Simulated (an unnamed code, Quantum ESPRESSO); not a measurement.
# SrBe (Pm-3m): what goes wrong in a phonon run

Wanted: the program's answer to mistakes in the inputs for SrBe (Pm-3m).

Program: Quantum ESPRESSO 7.5. Level of theory: DFT LDA, scalar-relativistic, plane waves, GBRV ultrasoft pseudopotentials. Results are calculated unless marked as measured.

The structure was built from a prototype and need not be the compound's stable phase.

**1. Starting point**

Symmetry: Pm-3m, No. 221, cubic system. Conventional cell: a = 3.647 Å, b = 3.647 Å, c = 3.647 Å, α = 90.00°, β = 90.00°, γ = 90.00°. Nearest to Be lie 8 Sr at 3.16 Å. Nearest to Sr lie 8 Be at 3.16 Å. Farther neighbours are not listed.

**2. Ground state**

Perturbation theory inherits every error of the wavefunctions, so the threshold is set near the limit of the arithmetic. Occupations are smeared.

Input file scf.in:

```
&control
   calculation = 'scf'
   prefix = 'x'
   outdir = './tmp'
   pseudo_dir = './pseudo'
   tprnfor = .true.
   tstress = .true.
/
&system
   ibrav = 1
   celldm(1) = 6.89117817
   nat = 2
   ntyp = 2
   ecutwfc = 45.0
   ecutrho = 270.0
   occupations = 'smearing'
   smearing = 'gaussian'
   degauss = 0.02
/
&electrons
   conv_thr = 1.0d-12
   mixing_beta = 0.7
   electron_maxstep = 100
/
ATOMIC_SPECIES
 Be      9.0122  Be.upf
 Sr     87.6200  Sr.upf
ATOMIC_POSITIONS crystal
 Be     0.000000000   0.000000000   0.000000000
 Sr     0.500000000   0.500000000   0.500000000
K_POINTS automatic
 8 8 8 0 0 0
```

On the command line:

```console
> OMP_NUM_THREADS=1 mpirun -n 4 pw.x -nk 4 -in scf.in > scf.out
```

The log of the run:

```text
[banners, grids, parts of the stress and lines that vanish by symmetry left out]
Program PWSCF v.7.5
     bravais-lattice index     =            1
     lattice parameter (alat)  =       6.8912  a.u.
[...]
kinetic-energy cutoff     =      45.0000  Ry
     charge density cutoff     =     270.0000  Ry
     scf convergence threshold =      1.0E-12
[...]
Exchange-correlation= SLA  PZ   NOGX NOGC
                           (   1   1   0   0   0   0   0)
[...]
48 Sym. Ops., with inversion, found
[...]
number of k points=    35  Gaussian smearing, width (Ry)=  0.0200
[...]
End of self-consistent calculation
[...]
the Fermi energy is     6.8404 ev
!    total energy              =     -98.12471184 Ry
[...]
convergence has been achieved in  11 iterations
[...]
atom    1 type  1   force =     0.00000000    0.00000000    0.00000000
     atom    2 type  2   force =     0.00000000    0.00000000    0.00000000
     Total force =     0.000000     Total SCF correction =     0.000000
[...]
total   stress  (Ry/bohr**3)                   (kbar)     P=       -0.18
[...]
XML data file, charge density, pseudopotentials, collected wavefunctions

   JOB DONE.
```

Elapsed: 4.7 s, on 4 MPI ranks of Arm Neoverse V1, shared host.

Read from the output:

```
volume per atom   : 24.25 Å³
pressure          : -0.018 GPa
gap on the k-mesh : 0 eV
```

The cell stands at -0.018 GPa, close enough for phonons.

**3. Phonons on a q mesh**

Linear response treats each wavevector in the unit cell, with no supercell; the 2×2×2 mesh fixes the range of the force constants to be had.

Input file ph.in:

```
phonons
&inputph
   prefix = 'x'
   outdir = './tmp'
   fildyn = 'x.dyn'
   tr2_ph = 1.0d-18
   alpha_mix(1) = 0.4
   nmix_ph = 8
   ldisp = .true.
   nq1 = 2
   nq2 = 2
   nq3 = 2
/
```

On the command line:

```console
> OMP_NUM_THREADS=1 mpirun -n 4 ph.x -nk 4 -in ph.in > ph.out
```

The log of the run:

```text
[banners, grids, parts of the stress and lines that vanish by symmetry left out]
[banner, memory and clock lines left out]
Program PHONON v.7.5

     ./tmp/x.save/

     IMPORTANT: XC functional enforced from input :
     Exchange-correlation= PZ
                           (   1   1   0   0   0   0   0)
     Any further DFT definition will be discarded
     Please, verify this is what you really want

     G-vector sticks info

     Check: negative core charge=   -0.000001

     negative rho (up, down):  6.712E-02 0.000E+00
     Reading collected, re-writing distributed wavefunctions in ./tmp/

     Dynamical matrices for ( 2, 2, 2)  uniform grid of q-points
     (   4 q-points):
       N         xq(1)         xq(2)         xq(3)
       1   0.000000000   0.000000000   0.000000000
       2   0.000000000   0.000000000  -0.500000000
       3   0.000000000  -0.500000000  -0.500000000
       4  -0.500000000  -0.500000000  -0.500000000

     Number and degeneracy of irreps per q-point
       N         xq(1)         xq(2)         xq(3)   N irreps
       1   0.000000000   0.000000000   0.000000000       2
        3   3
       2   0.000000000   0.000000000  -0.500000000       4
        1   2   1   2
       3   0.000000000  -0.500000000  -0.500000000       4
        1   1   2   2
       4  -0.500000000  -0.500000000  -0.500000000       2
        3   3

     Calculation of q =    0.0000000   0.0000000   0.0000000

     phonons

     bravais-lattice index     =            1
     lattice parameter (alat)  =       6.8912  a.u.
     unit-cell volume          =     327.2506 (a.u.)^3
     number of atoms/cell      =            2
     number of atomic types    =            2
     kinetic-energy cut-off    =      45.0000  Ry
     charge density cut-off    =     270.0000  Ry
     convergence threshold     =      1.0E-18
     beta                      =       0.4000
     number of iterations used =            8
     Exchange-correlation= PZ
                           (   1   1   0   0   0   0   0)

     celldm(1)=    6.89118  celldm(2)=    0.00000  celldm(3)=    0.00000
     celldm(4)=    0.00000  celldm(5)=    0.00000  celldm(6)=    0.00000

     crystal axes: (cart. coord. in units of alat)
               a(1) = (  1.0000  0.0000  0.0000 )
               a(2) = (  0.0000  1.0000  0.0000 )
               a(3) = (  0.0000  0.0000  1.0000 )

     reciprocal axes: (cart. coord. in units 2 pi/alat)
               b(1) = (  1.0000  0.0000  0.0000 )
               b(2) = (  0.0000  1.0000  0.0000 )
               b(3) = (  0.0000  0.0000  1.0000 )

     Atoms inside the unit cell:

     Cartesian axes

     site n.  atom      mass           positions (alat units)
        1  Be      9.0122   tau(    1) = (    0.00000    0.00000    0.00000  )
        2  Sr     87.6200   tau(    2) = (    0.50000    0.50000    0.50000  )

     Computing dynamical matrix for
                    q = (   0.0000000   0.0000000   0.0000000 )

     49 Sym.Ops. (with q -> -q+G )

     G cutoff =  324.7813  (  24405 G-vectors)     FFT grid: ( 40, 40, 40)
     G cutoff =  216.5209  (  13301 G-vectors)  smooth grid: ( 30, 30, 30)

     number of k points=    35  Gaussian smearing, width (Ry)=  0.0200

     PseudoPot. # 1 for Be read from file:
     ./pseudo/Be.upf
     Pseudo is Ultrasoft, Zval =  4.0
     Using radial grid of  769 points,  6 beta functions with:
                l(1) =   0
                l(2) =   0
                l(3) =   0
                l(4) =   1
                l(5) =   1
                l(6) =   2
     Q(r) pseudized with 10 coefficients,  rinner =    1.000   1.000   1.000
                                                       1.000   1.000

     PseudoPot. # 2 for Sr read from file:
     ./pseudo/Sr.upf
     Pseudo is Ultrasoft + core correction, Zval = 10.0
     Using radial grid of  883 points,  6 beta functions with:
                l(1) =   0
                l(2) =   0
                l(3) =   1
                l(4) =   1
                l(5) =   2
                l(6) =   2
     Q(r) pseudized with  6 coefficients,  rinner =    1.400   1.400   1.400
                                                       1.400   1.400

     Mode symmetry, O_h (m-3m)  point group:

     Atomic displacements:
     There are    2 irreducible representations

     Representation     1      3 modes -  To be done

     Representation     2      3 modes -  To be done

     Alpha used in Ewald sum =   2.7000

     negative rho (up, down):  6.712E-02 0.000E+00

     Representation #   1 modes #   1   2   3

     Self-consistent Calculation
      iter #   1   av.it.:   7.0
      thresh= 1.000E-02 alpha_mix =  0.400 |ddv_scf|^2 =  6.792E-07
      iter #   2   av.it.:  12.1
      thresh= 8.241E-05 alpha_mix =  0.400 |ddv_scf|^2 =  3.805E-08
      iter #   3   av.it.:  12.3
      thresh= 1.951E-05 alpha_mix =  0.400 |ddv_scf|^2 =  1.956E-09
      iter #   4   av.it.:  13.3
      thresh= 4.422E-06 alpha_mix =  0.400 |ddv_scf|^2 =  1.824E-11
      iter #   5   av.it.:  13.6
      thresh= 4.270E-07 alpha_mix =  0.400 |ddv_scf|^2 =  4.961E-13
      iter #   6   av.it.:  13.3
      thresh= 7.043E-08 alpha_mix =  0.400 |ddv_scf|^2 =  9.059E-14
      iter #   7   av.it.:  14.0
      thresh= 3.010E-08 alpha_mix =  0.400 |ddv_scf|^2 =  6.844E-17
      iter #   8   av.it.:  13.3
      thresh= 8.273E-10 alpha_mix =  0.400 |ddv_scf|^2 =  9.511E-18
      iter #   9   av.it.:  13.5
      thresh= 3.084E-10 alpha_mix =  0.400 |ddv_scf|^2 =  2.834E-20

     End of self-consistent calculation

     Convergence has been achieved

     Representation #   2 modes #   4   5   6

     Self-consistent Calculation
      iter #   1   av.it.:   5.8
      thresh= 1.000E-02 alpha_mix =  0.400 |ddv_scf|^2 =  2.496E-07
      iter #   2   av.it.:  12.1
      thresh= 4.996E-05 alpha_mix =  0.400 |ddv_scf|^2 =  2.698E-08
      iter #   3   av.it.:  12.4
      thresh= 1.642E-05 alpha_mix =  0.400 |ddv_scf|^2 =  2.674E-09
      iter #   4   av.it.:  13.2
      thresh= 5.171E-06 alpha_mix =  0.400 |ddv_scf|^2 =  9.922E-11
      iter #   5   av.it.:  13.8
      thresh= 9.961E-07 alpha_mix =  0.400 |ddv_scf|^2 =  6.352E-13
[...]
End of self-consistent calculation

     Convergence has been achieved

     Number of q in the star =    1
     List of q in the star:
          1   0.000000000   0.000000000   0.000000000

     Diagonalizing the dynamical matrix

     q = (    0.000000000   0.000000000   0.000000000 )

 **************************************************************************
     freq (    1) =      -0.228989 [THz] =      -7.638235 [cm-1]
     freq (    2) =      -0.228989 [THz] =      -7.638235 [cm-1]
     freq (    3) =      -0.228989 [THz] =      -7.638235 [cm-1]
     freq (    4) =       9.121349 [THz] =     304.255452 [cm-1]
     freq (    5) =       9.121349 [THz] =     304.255452 [cm-1]
     freq (    6) =       9.121349 [THz] =     304.255452 [cm-1]
 **************************************************************************

     Mode symmetry, O_h (m-3m)  point group:

     freq (   1-   3) =         -7.6  [cm-1]   --> T_1u G_15  G_4- I
     freq (   4-   6) =        304.3  [cm-1]   --> T_1u G_15  G_4- I

     Calculation of q =    0.0000000   0.0000000  -0.5000000
     [... set-up and bands at k+q left out ...]

     Mode symmetry, D_4h(4/mmm) point group:

     Atomic displacements:
     There are    4 irreducible representations

     Representation     1      1 modes -  To be done

     Representation     2      2 modes -  To be done

     Representation     3      1 modes -  To be done

     Representation     4      2 modes -  To be done

     Message from routine init_vloc:
     Interpolation table for Vloc re-allocated

     Alpha used in Ewald sum =   2.7000

     negative rho (up, down):  6.712E-02 0.000E+00

     Representation #   1 mode #   1

     Self-consistent Calculation

[...]
End of self-consistent calculation

     Convergence has been achieved

     Representation #   2 modes #   2   3

     Self-consistent Calculation

[...]
End of self-consistent calculation

     Convergence has been achieved

     Representation #   3 mode #   4

     Self-consistent Calculation

[...]
End of self-consistent calculation

     Convergence has been achieved

     Representation #   4 modes #   5   6

     Self-consistent Calculation

[...]
End of self-consistent calculation

     Convergence has been achieved

     Number of q in the star =    3
     List of q in the star:
          1   0.000000000   0.000000000  -0.500000000
          2   0.000000000  -0.500000000   0.000000000
          3  -0.500000000   0.000000000   0.000000000

     Diagonalizing the dynamical matrix

     q = (    0.000000000   0.000000000  -0.500000000 )

 **************************************************************************
     freq (    1) =       2.826620 [THz] =      94.285886 [cm-1]
     freq (    2) =       2.826620 [THz] =      94.285886 [cm-1]
     freq (    3) =       3.788815 [THz] =     126.381251 [cm-1]
     freq (    4) =       4.565729 [THz] =     152.296314 [cm-1]
     freq (    5) =       9.123214 [THz] =     304.317658 [cm-1]
     freq (    6) =       9.123214 [THz] =     304.317658 [cm-1]
 **************************************************************************

     Mode symmetry, D_4h(4/mmm) point group:

     freq (   1-   2) =         94.3  [cm-1]   --> E_g  X_5  M_5
     freq (   3-   3) =        126.4  [cm-1]   --> A_1g X_1  M_1
     freq (   4-   4) =        152.3  [cm-1]   --> A_2u X_4' M_4'
     freq (   5-   6) =        304.3  [cm-1]   --> E_u  X_5' M_5'

     Calculation of q =    0.0000000  -0.5000000  -0.5000000
     [... set-up and bands at k+q left out ...]

     Mode symmetry, D_4h(4/mmm) point group:

     Atomic displacements:
     There are    4 irreducible representations

     Representation     1      1 modes -  To be done

     Representation     2      1 modes -  To be done

     Representation     3      2 modes -  To be done

     Representation     4      2 modes -  To be done

     Alpha used in Ewald sum =   2.7000

     negative rho (up, down):  6.712E-02 0.000E+00

     Representation #   1 mode #   1

     Self-consistent Calculation

[...]
End of self-consistent calculation

     Convergence has been achieved

     Representation #   2 mode #   2

     Self-consistent Calculation

[...]
End of self-consistent calculation

     Convergence has been achieved

     Representation #   3 modes #   3   4

     Self-consistent Calculation

[...]
End of self-consistent calculation

     Convergence has been achieved

     Representation #   4 modes #   5   6

     Self-consistent Calculation

[...]
End of self-consistent calculation

     Convergence has been achieved

     Number of q in the star =    3
     List of q in the star:
          1   0.000000000  -0.500000000  -0.500000000
          2  -0.500000000  -0.500000000   0.000000000
          3  -0.500000000   0.000000000  -0.500000000

     Diagonalizing the dynamical matrix

     q = (    0.000000000  -0.500000000  -0.500000000 )

 **************************************************************************
     freq (    1) =      -1.682145 [THz] =     -56.110321 [cm-1]
     freq (    2) =      -1.682145 [THz] =     -56.110321 [cm-1]
     freq (    3) =       2.503593 [THz] =      83.510885 [cm-1]
     freq (    4) =       4.992286 [THz] =     166.524736 [cm-1]
     freq (    5) =       4.992286 [THz] =     166.524736 [cm-1]
     freq (    6) =       9.487998 [THz] =     316.485555 [cm-1]
 **************************************************************************

     Mode symmetry, D_4h(4/mmm) point group:

     freq (   1-   2) =        -56.1  [cm-1]   --> E_u  X_5' M_5'
     freq (   3-   3) =         83.5  [cm-1]   --> B_1u X_2' M_2'
     freq (   4-   5) =        166.5  [cm-1]   --> E_u  X_5' M_5'
     freq (   6-   6) =        316.5  [cm-1]   --> A_2u X_4' M_4'

     Calculation of q =   -0.5000000  -0.5000000  -0.5000000
     [... set-up and bands at k+q left out ...]

     Mode symmetry, O_h (m-3m)  point group:

     Atomic displacements:
     There are    2 irreducible representations

     Representation     1      3 modes -  To be done

     Representation     2      3 modes -  To be done

     Alpha used in Ewald sum =   2.7000

     negative rho (up, down):  6.712E-02 0.000E+00

     Representation #   1 modes #   1   2   3

     Self-consistent Calculation

[...]
End of self-consistent calculation

     Convergence has been achieved

     Representation #   2 modes #   4   5   6

     Self-consistent Calculation

[...]
iter #   3   av.it.:  11.6
      thresh= 1.334E-05 alpha_mix =  0.400 |ddv_scf|^2 =  4.898E-09

      iter #   4   av.it.:  12.6
      thresh= 6.999E-06 alpha_mix =  0.400 |ddv_scf|^2 =  1.436E-11

      iter #   5   av.it.:  13.1
      thresh= 3.790E-07 alpha_mix =  0.400 |ddv_scf|^2 =  2.292E-13

      iter #   6   av.it.:  12.6
      thresh= 4.788E-08 alpha_mix =  0.400 |ddv_scf|^2 =  3.009E-14

      iter #   7   av.it.:  13.3
      thresh= 1.735E-08 alpha_mix =  0.400 |ddv_scf|^2 =  3.758E-17

      iter #   8   av.it.:  13.1
      thresh= 6.130E-10 alpha_mix =  0.400 |ddv_scf|^2 =  7.079E-18

      iter #   9   av.it.:  13.5
      thresh= 2.661E-10 alpha_mix =  0.400 |ddv_scf|^2 =  1.297E-20

     End of self-consistent calculation

     Convergence has been achieved

     Number of q in the star =    1
     List of q in the star:
          1  -0.500000000  -0.500000000  -0.500000000

     Diagonalizing the dynamical matrix

     q = (   -0.500000000  -0.500000000  -0.500000000 )

 **************************************************************************
     freq (    1) =       3.321587 [THz] =     110.796210 [cm-1]
     freq (    2) =       3.321587 [THz] =     110.796210 [cm-1]
     freq (    3) =       3.321587 [THz] =     110.796210 [cm-1]
     freq (    4) =       4.063924 [THz] =     135.557901 [cm-1]
     freq (    5) =       4.063924 [THz] =     135.557901 [cm-1]
     freq (    6) =       4.063924 [THz] =     135.557901 [cm-1]
 **************************************************************************

     Mode symmetry, O_h (m-3m)  point group:

     freq (   1-   3) =        110.8  [cm-1]   --> T_1u G_15  G_4-
     freq (   4-   6) =        135.6  [cm-1]   --> T_2g G_25' G_5+


[key lines of the parts left out:]
the Fermi energy is     6.8404 ev
```

Elapsed: 4.8 min, on 4 MPI ranks.

This step gave:

```yaml
largest_acoustic_frequency_at_the_zone_centre_before_the_sum_rule: -7.64 cm⁻¹
highest_optical_zone_centre_mode_no_lo_to_term: 304.3 cm⁻¹
lowest_optical_zone_centre_mode: 304.3 cm⁻¹
lowest_mode_on_the_q_mesh_acoustic_ones_at_the_zone_centre_apart: -56.11 cm⁻¹
```

Frequencies (cm⁻¹) at each irreducible wavevector; negative means imaginary. Frequencies by wavevector:

| q (fractions) | star | mode 1 | mode 2 | mode 3 | mode 4 | mode 5 | mode 6 |
| --- | --- | --- | --- | --- | --- | --- | --- |
| 0 0 0 | 1 | -7.64 | -7.64 | -7.64 | 304.3 | 304.3 | 304.3 |
| 0 0 -0.5 | 3 | 94.29 | 94.29 | 126.4 | 152.3 | 304.3 | 304.3 |
| 0 -0.5 -0.5 | 3 | -56.11 | -56.11 | 83.51 | 166.5 | 166.5 | 316.5 |
| -0.5 -0.5 -0.5 | 1 | 110.8 | 110.8 | 110.8 | 135.6 | 135.6 | 135.6 |

The acoustic modes at Γ come out as far as 7.6 cm⁻¹ from zero, where they should vanish, a small numerical error.

**4. Ground state: a cutoff typed in eV**

Edit scf.in of step 2 so:

```diff
@@ -13,4 +13,4 @@
    ntyp = 2
-   ecutwfc = 45.0
-   ecutrho = 270.0
+   ecutwfc = 612
+   ecutrho = 3672.0
    occupations = 'smearing'
@@ -20,5 +20,5 @@
 &electrons
-   conv_thr = 1.0d-12
+   conv_thr = 1.0d-10
    mixing_beta = 0.7
-   electron_maxstep = 100
+   electron_maxstep = 60
 /
```

On the command line:

```console
> OMP_NUM_THREADS=1 mpirun -n 4 pw.x -nk 4 -in scf.in > scf.out
```

The log of the run:

```text
[banners, grids, parts of the stress and lines that vanish by symmetry left out]
[banner, memory and clock lines left out]
Program PWSCF v.7.5

[...]
kinetic-energy cutoff     =     612.0000  Ry
     charge density cutoff     =    3672.0000  Ry
     scf convergence threshold =      1.0E-10
[...]
Exchange-correlation= SLA  PZ   NOGX NOGC
                           (   1   1   0   0   0   0   0)
[...]
48 Sym. Ops., with inversion, found
[...]
number of k points=    35  Gaussian smearing, width (Ry)=  0.0200
[...]
iteration #  3     ecut=   612.00 Ry     beta= 0.70
     Davidson diagonalization with overlap

[key lines of the parts left out:]
total energy              =     -98.12413751 Ry
```

It took 90 s on 4 MPI ranks.

The run was cut off at its time limit.

The fault: a cutoff typed in eV.

pw.x reads Rydberg, so the basis is 13.6 times higher in energy and about 50 times larger than meant.

**5. Outcome**

```json
{"A cutoff typed in eV (pw.x)": "cut off at the time limit"}
```

What this shows: With a cutoff typed in eV the run met its time limit without a result.

[Host names and launcher messages were left out of these logs when they were recorded.]

[Logs are printed without paths, hosts, clocks, repeated set-up lines and the standing remarks that a program may print on its own settings, such as how far it seeks lower states.]

[Hosts, paths, dates, database ids (printed as entryN), source tags and the programs' standing remarks are cut or masked in the printed files.]
